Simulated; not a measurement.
# Li2S/CdF2: short-period superlattices, part 2 of 5

Aim: gap, minibands and decay constants of Li2S/CdF2 superlattices of several periods. The crystals are Li2S fluorite(111) and CdF2 fluorite(111), on a common net of side 3.882 Å (-3.9 % and +0.0 % against typed lattice constants near PBE's). Layer spacings come from each crystal relaxed along the normal on that net, and the joins take bond lengths estimated from both crystals. The stacks are then relaxed. The first steps treat the bulk crystals alone. PBEsol has lattice constants of its own, so the true strain differs.

PBEsol DFT, plane waves, PAW files (the session's first sound run).

So far, gap on the k-mesh (eV): step 3 (band edges, strain -0.0385, crystal Li2S fluorite(111)) 3.09.

## Step 4: Relaxing along the normal, strain 0, crystal CdF2 fluorite(111)

System of this step: CdF2. Symmetry: Fm-3m, No. 225, cubic system. Conventional cell: a = 5.490 Å, b = 5.490 Å, c = 5.490 Å, α = 90.00°, β = 90.00°, γ = 90.00°. Nearest to F lie 4 Cd at 2.38 Å. Nearest to Cd lie 8 F at 2.38 Å. Farther neighbours and most contacts between anions are not listed.

The crystal is held to the common net and relaxed along the normal.

Input file input.yaml:

```yaml
crystal:
  lattice:
    - [3.882, 0.0, 0.0]
    - [-1.941, 3.3619106175, 0.0]
    - [0.0, 0.0, 9.50898676]
  atoms:
    - { symbol: F, position: [0.0, 0.0, 0.0] }
    - { symbol: Cd, position: [0.3333333333, 0.6666666667, 0.0833333333] }
    - { symbol: F, position: [0.6666666667, 0.3333333333, 0.1666666667] }
    - { symbol: F, position: [0.3333333333, 0.6666666667, 0.3333333333] }
    - { symbol: Cd, position: [0.6666666667, 0.3333333333, 0.4166666667] }
    - { symbol: F, position: [0.0, 0.0, 0.5] }
    - { symbol: F, position: [0.6666666667, 0.3333333333, 0.6666666667] }
    - { symbol: Cd, position: [0.0, 0.0, 0.75] }
    - { symbol: F, position: [0.3333333333, 0.6666666667, 0.8333333333] }
kpoints:
  mp_grid: { grid: [8, 8, 4] }
scf:
  occupations: { method: fixed }
  max_iter: 120
hamiltonian:
  xc: pbesol
output: {}
relax:
  f_tol: 0.01
  max_steps: 40
  cell: { fix: [a, b, angles] }
```

The run is started by

```bash
> dft run input.yaml --threads 4 --pin off --max-ram 10240MiB --backend cpu --events-out ev --progress --plain --runs-dir out
```

Numbers of over 12 decimals in the logs are rounded to 6 here.

Output:

```text
[...]
Crystal: 9 atoms, lattice volume = 124.101 Å³
Basis set: ecut = 420 eV, 2515 PW (Γ), exchange–correlation on 54×54×128 points (8 copies of the dense FFT grid, shifted against one another)
Bands: 62, of which v1, the nominal top of the filled ones, is band 51 counted from 1 (50 counted from 0)
Symmetry: 36 space group operations
k-points: 35 of 256
[...]
SCF iter   1: F=—  HF=-29357.525516 eV  |F-HF|=—  |Δ(HF+E_count)|=         —  Δρ=1.65e-2  dr2=2.21e-1  ethr=1.77e-3  ⟨swp⟩=4.1  Hψ=6404  notcnv=0  defer=288
[...]
SCF iter   7: F=-29357.462553 eV  HF=-29357.462553 eV  |F-HF|=7.75e-8  |Δ(HF+E_count)|=   2.13e-6  Δρ=5.13e-6  dr2=2.44e-8  ethr=9.80e-11  ⟨swp⟩=4.4  Hψ=7148  notcnv=0
SCF 1 converged in 7 iterations: F = -29357.462553 eV  dr2 = 2.44e-8
[...]
relax step   1: F+E_penalty+E_count = -29357.46255313 eV  Δ(F+E_penalty+E_count) = +0.000e0 eV  max|allowed force component| = 5.140e-6 eV/Å  Δτ_max = 0.0000 Å  P = -5.499 GPa  Ω = 124.101 Å³  fix = [a, b, alpha, beta, gamma]  reactions: a -5.499, b -5.499 GPa  (7 SCF iters, dr2 threshold 1.00e-7 eV, accepted)
Crystal: 9 atoms, lattice volume = 119.889 Å³
Basis set: ecut = 420 eV, 2359 PW (Γ), exchange–correlation on 54×54×128 points (8 copies of the dense FFT grid, shifted against one another)
[...]
SCF iter   7: F=-29357.560900 eV  HF=-29357.560899 eV  |F-HF|=5.59e-7  |Δ(HF+E_count)|=   7.87e-6  Δρ=1.00e-5  dr2=1.11e-7  ethr=8.82e-10  ⟨swp⟩=4.0  Hψ=6911  notcnv=0
SCF 2 converged in 7 iterations: F = -29357.560900 eV  dr2 = 1.11e-7
relax step   2: F+E_penalty+E_count = -29357.56090001 eV  Δ(F+E_penalty+E_count) = -9.835e-2 eV  max|allowed force component| = 1.334e-1 eV/Å  Δτ_max = 0.0340 Å  P = -2.259 GPa  Ω = 119.889 Å³  energy of the carried Pulay correction = +1.787e-2 eV  fix = [a, b, alpha, beta, gamma]  reactions: a -2.577, b -2.577 GPa  (7 SCF iters, dr2 threshold 9.00e-7 eV, accepted)
Crystal: 9 atoms, lattice volume = 118.706 Å³
Basis set: ecut = 420 eV, 2335 PW (Γ), exchange–correlation on 54×54×128 points (8 copies of the dense FFT grid, shifted against one another)
[...]
SCF iter   6: F=-29357.578533 eV  HF=-29357.578532 eV  |F-HF|=8.40e-7  |Δ(HF+E_count)|=   2.21e-6  Δρ=1.51e-5  dr2=3.47e-7  ethr=8.82e-10  ⟨swp⟩=4.0  Hψ=6843  notcnv=0
SCF 3 converged in 6 iterations: F = -29357.578533 eV  dr2 = 3.47e-7
relax step   3: F+E_penalty+E_count = -29357.57853305 eV  Δ(F+E_penalty+E_count) = -1.763e-2 eV  max|allowed force component| = 1.642e-2 eV/Å  Δτ_max = 0.0158 Å  P = -1.109 GPa  Ω = 118.706 Å³  energy of the carried Pulay correction = +2.300e-2 eV  fix = [a, b, alpha, beta, gamma]  reactions: a -1.763, b -1.763 GPa  (6 SCF iters, dr2 threshold 9.00e-7 eV, accepted)
[...]
relax step   4: F+E_penalty+E_count = -29357.57791395 eV  Δ(F+E_penalty+E_count) = +6.191e-4 eV  max|allowed force component| = 1.199e-3 eV/Å  Δτ_max = 0.0037 Å  P = -1.288 GPa  Ω = 118.921 Å³  energy of the carried Pulay correction = +2.206e-2 eV  fix = [a, b, alpha, beta, gamma]  reactions: a -1.933, b -1.933 GPa  (5 SCF iters, dr2 threshold 9.72e-8 eV, accepted)
[...]
relax step   5: F+E_penalty+E_count = -29357.56391149 eV  Δ(F+E_penalty+E_count) = +1.400e-2 eV  max|allowed force component| = 1.793e-3 eV/Å  Δτ_max = 0.0000 Å  P = -1.538 GPa  Ω = 118.921 Å³  fix = [a, b, alpha, beta, gamma]  reactions: a -2.095, b -2.095 GPa  stress off target by 4.25e-1 GPa on what of the cell is left free  SCF on the basis re-selected at this cell (its energy is not comparable with the rows above)  (6 SCF iters)
[...]
relax step   6: F+E_penalty+E_count = -29357.56584857 eV  Δ(F+E_penalty+E_count) = -1.937e-3 eV  max|allowed force component| = 1.704e-3 eV/Å  Δτ_max = 0.0012 Å  P = -1.204 GPa  Ω = 118.567 Å³  energy of the carried Pulay correction = +1.513e-3 eV  fix = [a, b, alpha, beta, gamma]  reactions: a -1.828, b -1.828 GPa  (5 SCF iters, dr2 threshold 4.53e-7 eV, accepted)
[...]
SCF iter   5: F=-29357.564215 eV  HF=-29357.564215 eV  |F-HF|=1.31e-10  |Δ(HF+E_count)|=   1.81e-8  Δρ=2.55e-7  dr2=4.23e-11  ethr=1.00e-12  ⟨swp⟩=3.0  Hψ=8323  notcnv=0
SCF 7 converged in 5 iterations: F = -29357.564215 eV  dr2 = 4.23e-11
relax step   7: F+E_penalty+E_count = -29357.56421521 eV  Δ(F+E_penalty+E_count) = +1.633e-3 eV  max|allowed force component| = 1.622e-3 eV/Å  Δτ_max = 0.0000 Å  P = -1.220 GPa  Ω = 118.567 Å³  fix = [a, b, alpha, beta, gamma]  reactions: a -1.834, b -1.834 GPa  stress off target by 8.00e-3 GPa on what of the cell is left free  SCF on the basis re-selected at this cell (its energy is not comparable with the rows above)  (5 SCF iters)
[...]
SCF converged after 5 iterations
Free energy (F): -29357.564215 eV
[...]
Internal energy: -29357.564215 eV  (E = F + TS)
E sigma→0 (E₀):  -29357.564215 eV
Fermi energy:    6.150221 eV
[...]
--- Forces (eV/Å), atoms counted from 1 ---
  atom   1  F      0.00000000     0.00000000     0.00162205
  atom   2  Cd     0.00000000     0.00000000     0.00000000
  atom   3  F     -0.00000000    -0.00000000    -0.00162205
  atom   4  F      0.00000000     0.00000000     0.00162205
  atom   5  Cd    -0.00000000    -0.00000000     0.00000000
  atom   6  F     -0.00000000    -0.00000000    -0.00162205
  atom   7  F     -0.00000000     0.00000000     0.00162205
  atom   8  Cd    -0.00000000     0.00000000     0.00000000
  atom   9  F      0.00000000    -0.00000000    -0.00162205
  max |Σ_I F_I| component: 9.25e-18 eV/Å
--- Stress (GPa, compression-positive) ---
       -1.833667       0.000000       0.000000
        0.000000      -1.833667      -0.000000
        0.000000      -0.000000       0.007998
  P = ⅓ Tr σ = -1.2198 GPa (-12.198 kbar)
--- Relaxed structure (5 steps of the walk, 5 accepted, 2 SCFs on fresh bases) ---
[...]
cell:  # Å, volume = 118.5666 Å³
    - [3.882000, 0, 0]
    - [-1.941000, 3.361911, 0]
    - [0, 0, 9.084912]
  atoms:
    - { symbol: F, position: [2.9912469210692356e-19, 0, 0.00164989] }
    - { symbol: Cd, position: [0.333333, 0.666667, 0.083333] }
    - { symbol: F, position: [0.666667, 0.333333, 0.165017] }
    - { symbol: F, position: [0.333333, 0.666667, 0.334983] }
    - { symbol: Cd, position: [0.666667, 0.333333, 0.416667] }
    - { symbol: F, position: [-2.9912469210692346e-19, 0, 0.498350] }
    - { symbol: F, position: [0.666667, 0.333333, 0.668317] }
    - { symbol: Cd, position: [0, 0, 0.750000] }
    - { symbol: F, position: [0.333333, 0.666667, 0.831683] }
```

Run time: 12 s. Hardware: 4 threads of Intel Xeon Platinum 8488C (Sapphire Rapids), shared host; peak memory 0.65 GiB.

Relaxation path:

```
step  energy less that of the first step (eV)  largest force component (eV/Å)  pressure (GPa)  volume (Å³)
   1                                   0.0000                          0.0000           -5.50       124.10
   2                                  -0.0983                          0.1334           -2.26       119.89
   3                                  -0.1160                          0.0164           -1.11       118.71
   4                                  -0.1154                          0.0012           -1.29       118.92
  5*                                  -0.1014                          0.0018           -1.54       118.92
   6                                  -0.1033                          0.0017           -1.20       118.57
  7*                                  -0.1017                          0.0016           -1.22       118.57
```

Relaxation steps marked * repeat the geometry before them on a plane-wave basis chosen anew for their cell, so energy and pressure can jump there.

The run keeps the 36 symmetry operations that it works with, so distortions that break them were not tested.

```
     cell as run  before  after  change
           a (Å)   3.882  3.882  +0.0 %
           b (Å)   3.882  3.882  +0.0 %
           c (Å)   9.509  9.085  -4.5 %
volume (Å³/atom)   13.79  13.17  -4.5 %
```

The atoms that moved most (Å, as changes of fractional coordinates times the final cell):

```
atom     dx     dy      dz  length
  F7  0.000  0.000   0.015   0.015
  F4  0.000  0.000   0.015   0.015
  F6  0.000  0.000  -0.015   0.015
  F1  0.000  0.000   0.015   0.015
  F3  0.000  0.000  -0.015   0.015
  F9  0.000  0.000  -0.015   0.015
```

Numbers from this step:

| Item | Value |
| --- | --- |
| free energy | -29357.5642 eV |
| Fermi energy | 6.150 eV |
| pressure | -1.220 GPa |

The relaxation ends with a largest force component of 0.0016 eV/Å.

## Step 5: Band edges, strain 0, crystal CdF2 fluorite(111)

The band edges of the next crystal.

Input file input.yaml:

```yaml
crystal:
  lattice:
    - [3.882, 0.0, 0.0]
    - [-1.941, 3.3619106175, 0.0]
    - [0.0, 0.0, 9.0849121436]
  atoms:
    - { symbol: F, position: [0.0, 0.0, 0.0016498884] }
    - { symbol: Cd, position: [0.3333333333, 0.6666666667, 0.0833333333] }
    - { symbol: F, position: [0.6666666667, 0.3333333333, 0.1650167782] }
    - { symbol: F, position: [0.3333333333, 0.6666666667, 0.3349832218] }
    - { symbol: Cd, position: [0.6666666667, 0.3333333333, 0.4166666667] }
    - { symbol: F, position: [0.0, 0.0, 0.4983501116] }
    - { symbol: F, position: [0.6666666667, 0.3333333333, 0.6683165551] }
    - { symbol: Cd, position: [0.0, 0.0, 0.75] }
    - { symbol: F, position: [0.3333333333, 0.6666666667, 0.8316834449] }
kpoints:
  mp_grid: { grid: [8, 8, 4] }
  band_path: { path: [VBM, CBM], npoints: 24 }
scf:
  occupations: { method: fixed }
  max_iter: 120
hamiltonian:
  xc: pbesol
output:
  eigenvalues: true
checkpoint:
  write: CdF2.run
  compress: false
  write_wavefunctions: false
```

Output:

```text
[...]
Crystal: 9 atoms, lattice volume = 118.567 Å³
Basis set: ecut = 420 eV, 2335 PW (Γ)
Bands: 62, of which v1, the nominal top of the filled ones, is band 51 counted from 1 (50 counted from 0)
Symmetry: 36 space group operations
[...]
k-points: 35 of 256
[...]
SCF iter   1: F=—  HF=-29357.626065 eV  |F-HF|=—  |Δ(HF+E_count)|=         —  Δρ=1.66e-2  dr2=2.12e-1  ethr=1.77e-3  ⟨swp⟩=4.2  Hψ=6612  notcnv=0  defer=282
[...]
SCF iter   7: F=-29357.564544 eV  HF=-29357.564544 eV  |F-HF|=7.36e-8  |Δ(HF+E_count)|=   2.39e-6  Δρ=3.93e-6  dr2=1.54e-8  ethr=9.80e-11  ⟨swp⟩=8.7  Hψ=8114  notcnv=0
SCF 1 converged in 7 iterations: F = -29357.564544 eV  dr2 = 1.54e-8
[...]
SCF converged after 7 iterations
Free energy (F): -29357.564544 eV
[...]
Internal energy: -29357.564544 eV  (E = F + TS)
E sigma→0 (E₀):  -29357.564544 eV
Fermi energy:    6.150273 eV
[...]
--- Band table (eV; the first three rows and the last of 35) ---
  k-point 0: bands = [... 47 lower, 5.6309, 5.6309, 5.6309, 5.7520, 9.0557, 12.0482, 12.0482, 16.2216, ... 7 higher]
  k-point 1: bands = [... 47 lower, 5.6082, 5.6487, 5.6487, 5.6938, 9.3496, 11.0492, 12.9186, 15.5898, ... 7 higher]
  k-point 2: bands = [... 47 lower, 5.5904, 5.5904, 5.6551, 5.6551, 10.0913, 10.0913, 13.3306, 15.2758, ... 7 higher]
  k-point 34: bands = [... 47 lower, 5.6712, 5.9415, 6.0864, 6.0864, 13.4553, 13.7245, 13.7245, 15.6950, ... 7 higher]
```

Run time: 10 s. Hardware: 4 threads; peak memory 0.61 GiB; 40 s of CPU time.

This step gave:

```
free energy         : -29357.5645 eV
gap on the k-mesh   : 2.905 eV
gap on path         : 2.905 eV, by band count; negative where bands overlap
edge places on path : 0, 0.9020 1/A along the path
```

The electronic bands at the labelled points (eV, zero at the Fermi level (highest filled level under fixed occupations); v1 is the highest filled band, c1 the lowest empty one):

```
  point     v4     v3     v2     v1    c1    c2    c3
    VBM  -0.49  -0.21  -0.20   0.00  6.92  6.93  7.87
halfway  -0.50  -0.37  -0.30  -0.28  4.46  5.70  7.21
    CBM  -0.52  -0.52  -0.52  -0.40  2.91  5.90  5.90
```

The searched edges give 2.90 eV, as on the mesh.

## Step 6: Relaxing the interfaces, stack Li2S 3 / CdF2 6, atomic layers of each crystal 3×6

System of this step: Li2S (3) / CdF2 (6). The cell holds 9 atoms: 2 Li, 1 S, 4 F and 2 Cd. Cell: a = 3.882 Å, b = 3.882 Å, c = 9.365 Å, α = 90.0°, β = 90.0°, γ = 120.0°. Regions: 0: Li2S, 3 atoms (2 Li and 1 S); 1: CdF2, 6 atoms (4 F and 2 Cd). The structure's axis is c.

The stack is relaxed at a fixed cell, since the spacings at the joins were only estimated. The total length stays as laid.

Input file input.yaml:

```yaml
crystal:
  lattice:
    - [3.882, 0.0, 0.0]
    - [-1.941, 3.3619106175, 0.0]
    - [0.0, 0.0, 9.36508657]
  atoms:
    - { symbol: Li, position: [0.0, 0.0, 0.0] }
    - { symbol: S, position: [0.3333333333, 0.6666666667, 0.0902253159] }
    - { symbol: Li, position: [0.6666666667, 0.3333333333, 0.1804506318] }
    - { symbol: F, position: [0.3333333333, 0.6666666667, 0.3493205541] }
    - { symbol: Cd, position: [0.6666666667, 0.3333333333, 0.428560283] }
    - { symbol: F, position: [0.0, 0.0, 0.5078000118] }
    - { symbol: F, position: [0.6666666667, 0.3333333333, 0.672681585] }
    - { symbol: Cd, position: [0.0, 0.0, 0.7519213139] }
    - { symbol: F, position: [0.3333333333, 0.6666666667, 0.8311610427] }
kpoints:
  mp_grid: { grid: [8, 8, 4] }
scf:
  occupations: { method: fixed }
  max_iter: 120
hamiltonian:
  xc: pbesol
output:
  eigenvalues: false
  forces: true
relax:
  f_tol: 0.02
  max_steps: 40
```

Output:

```text
Warning: at least one further symmetry operation maps every atom of the structure, as the run holds it, onto an atom to within 2.06e-5 (fractional), and is not used: no operation is sought that the atoms, as the run holds them, miss by more than 2.00e-5, twice crystal.symmetry.tolerance (1.0e-5). The run uses 6 unitary operations. The run imposes no operation that its atoms and lattice do not hold. Figures that only  [...]
settings of this run that can trade accuracy for cost: output.eigenvalues: false. Do not mix this run's numbers with those of runs without the same settings; the input reference describes each key
[...]
Crystal: 9 atoms, lattice volume = 122.223 Å³
Basis set: ecut = 420 eV, 2431 PW (Γ), exchange–correlation on 54×54×128 points (8 copies of the dense FFT grid, shifted against one another)
Bands: 49, of which v1, the nominal top of the filled ones, is band 40 counted from 1 (39 counted from 0)
Symmetry: 6 space group operations
[...]
k-points: 35 of 256 (time reversal used)
[...]
SCF iter   1: F=—  HF=-20863.024014 eV  |F-HF|=—  |Δ(HF+E_count)|=         —  Δρ=1.93e-2  dr2=5.58e-1  ethr=1.77e-3  ⟨swp⟩=5.0  Hψ=5437  notcnv=0  defer=235
[...]
SCF iter   7: F=-20862.877842 eV  HF=-20862.877840 eV  |F-HF|=2.59e-6  |Δ(HF+E_count)|=   1.40e-5  Δρ=4.89e-5  dr2=2.50e-6  ethr=1.25e-8  ⟨swp⟩=4.0  Hψ=5568  notcnv=0
SCF 1 converged in 7 iterations: F = -20862.877842 eV  dr2 = 2.50e-6
[...]
relax step   1: F+E_penalty+E_count = -20862.87784231 eV  Δ(F+E_penalty+E_count) = +0.000e0 eV  max|allowed force component| = 1.708e0 eV/Å  Δτ_max = 0.0000 Å  (7 SCF iters, dr2 threshold 1.00e-5 eV, accepted)
[...]
SCF iter   8: F=-20863.751437 eV  HF=-20863.751436 eV  |F-HF|=4.57e-7  |Δ(HF+E_count)|=   8.82e-7  Δρ=2.58e-5  dr2=9.33e-7  ethr=1.29e-8  ⟨swp⟩=3.0  Hψ=4305  notcnv=0
SCF 2 converged in 8 iterations: F = -20863.751437 eV  dr2 = 9.33e-7
[...]
relax step   2: F+E_penalty+E_count = -20863.75143666 eV  Δ(F+E_penalty+E_count) = -8.736e-1 eV  max|allowed force component| = 8.214e-1 eV/Å  Δτ_max = 0.1953 Å  (8 SCF iters, dr2 threshold 1.00e-4 eV, accepted)
[...]
SCF iter   7: F=-20864.014221 eV  HF=-20864.014221 eV  |F-HF|=6.62e-7  |Δ(HF+E_count)|=   1.50e-5  Δρ=6.17e-5  dr2=4.46e-6  ethr=5.27e-8  ⟨swp⟩=4.0  Hψ=5481  notcnv=0
SCF 3 converged in 7 iterations: F = -20864.014221 eV  dr2 = 4.46e-6
[...]
relax step   3: F+E_penalty+E_count = -20864.01422052 eV  Δ(F+E_penalty+E_count) = -2.628e-1 eV  max|allowed force component| = 1.151e-1 eV/Å  Δτ_max = 0.1813 Å  (7 SCF iters, dr2 threshold 4.22e-5 eV, accepted)
[...]
relax step   4: F+E_penalty+E_count = -20864.01937262 eV  Δ(F+E_penalty+E_count) = -5.152e-3 eV  max|allowed force component| = 3.352e-2 eV/Å  Δτ_max = 0.0256 Å  (7 SCF iters, dr2 threshold 8.28e-7 eV, accepted)
SCF iter   1: F=—  HF=-20864.019649 eV  |F-HF|=—  |Δ(HF+E_count)|=         —  Δρ=5.16e-4  dr2=1.93e-4  ethr=1.32e-5  ⟨swp⟩=2.9  Hψ=2730  notcnv=0  defer=140
[...]
SCF iter   5: F=-20864.019656 eV  HF=-20864.019656 eV  |F-HF|=4.15e-8  |Δ(HF+E_count)|=   4.03e-7  Δρ=1.09e-5  dr2=9.83e-8  ethr=1.25e-10  ⟨swp⟩=3.0  Hψ=6127  notcnv=0
SCF 5 converged in 5 iterations: F = -20864.019656 eV  dr2 = 9.83e-8
relax step   5: F+E_penalty+E_count = -20864.01965587 eV  Δ(F+E_penalty+E_count) = -2.833e-4 eV  max|allowed force component| = 7.916e-3 eV/Å  Δτ_max = 0.0067 Å  (5 SCF iters, accepted)
SCF converged after 5 iterations
Free energy (F): -20864.019656 eV
[...]
Internal energy: -20864.019656 eV  (E = F + TS)
E sigma→0 (E₀):  -20864.019656 eV
Fermi energy:    6.736956 eV
[...]
--- Forces (eV/Å), atoms counted from 1 ---
  atom   1  Li    -0.00000000    -0.00000000     0.00378078
  atom   2  S     -0.00000000     0.00000000    -0.00056849
  atom   3  Li     0.00000000     0.00000000    -0.00421256
  atom   4  F      0.00000000     0.00000000     0.00426515
  atom   5  Cd    -0.00000000     0.00000000    -0.00756188
  atom   6  F     -0.00000000    -0.00000000    -0.00716352
  atom   7  F      0.00000000     0.00000000     0.00706953
  atom   8  Cd    -0.00000000    -0.00000000     0.00791165
  atom   9  F     -0.00000000    -0.00000000    -0.00356282
  max |Σ_I F_I| component: 4.22e-5 eV/Å
--- Relaxed structure (5 steps of the walk, 5 accepted, 0 SCFs on fresh bases) ---
  F+E_penalty+E_count = -20864.01965587 eV   max|allowed force component| = 7.916e-3 eV/Å
  atoms:
    - { symbol: Li, position: [3.0720189820074577e-18, 0, 0.034410] }
    - { symbol: S, position: [0.333333, 0.666667, 0.090247] }
    - { symbol: Li, position: [0.666667, 0.333333, 0.146084] }
    - { symbol: F, position: [0.333333, 0.666667, 0.386378] }
    - { symbol: Cd, position: [0.666667, 0.333333, 0.441359] }
    - { symbol: F, position: [-1.1886369310233745e-19, 0, 0.506469] }
    - { symbol: F, position: [0.666667, 0.333333, 0.673992] }
    - { symbol: Cd, position: [-1.144540243298896e-18, 0, 0.739101] }
    - { symbol: F, position: [0.333333, 0.666667, 0.794080] }
[...]
```

Run time: 11 s. Hardware: 4 threads; peak memory 0.58 GiB; 43 s of CPU time.

The steps of the relaxation:

```
step  energy less that of the first step (eV)  largest force component (eV/Å)
   1                                   0.0000                          1.7081
   2                                  -0.8736                          0.8214
   3                                  -1.1364                          0.1151
   4                                  -1.1415                          0.0335
   5                                  -1.1418                          0.0079
```

The run keeps the 6 symmetry operations that it works with, so distortions that break them were not tested.

The atoms that moved most (Å):

```
atom     dx     dy      dz  length
  F9  0.000  0.000  -0.347   0.347
  F4  0.000  0.000   0.347   0.347
 Li1  0.000  0.000   0.322   0.322
 Li3  0.000  0.000  -0.322   0.322
 Cd8  0.000  0.000  -0.120   0.120
 Cd5  0.000  0.000   0.120   0.120
  F6  0.000  0.000  -0.012   0.012
  F7  0.000  0.000   0.012   0.012
```

Numbers from this step:

```yaml
free_energy: -20864.0197 eV
fermi_energy: 6.737 eV
```

The largest force component on a free atom ends at 0.0079 eV/Å.

(Continued in part 3 of 5.)

[Logs are printed without paths, hosts, clocks, repeated set-up lines and the standing remarks that a program may print on its own settings, such as how far it seeks lower states.]

[Hosts, paths, dates, database ids (printed as entryN), source tags and the programs' standing remarks are cut or masked in the printed files.]
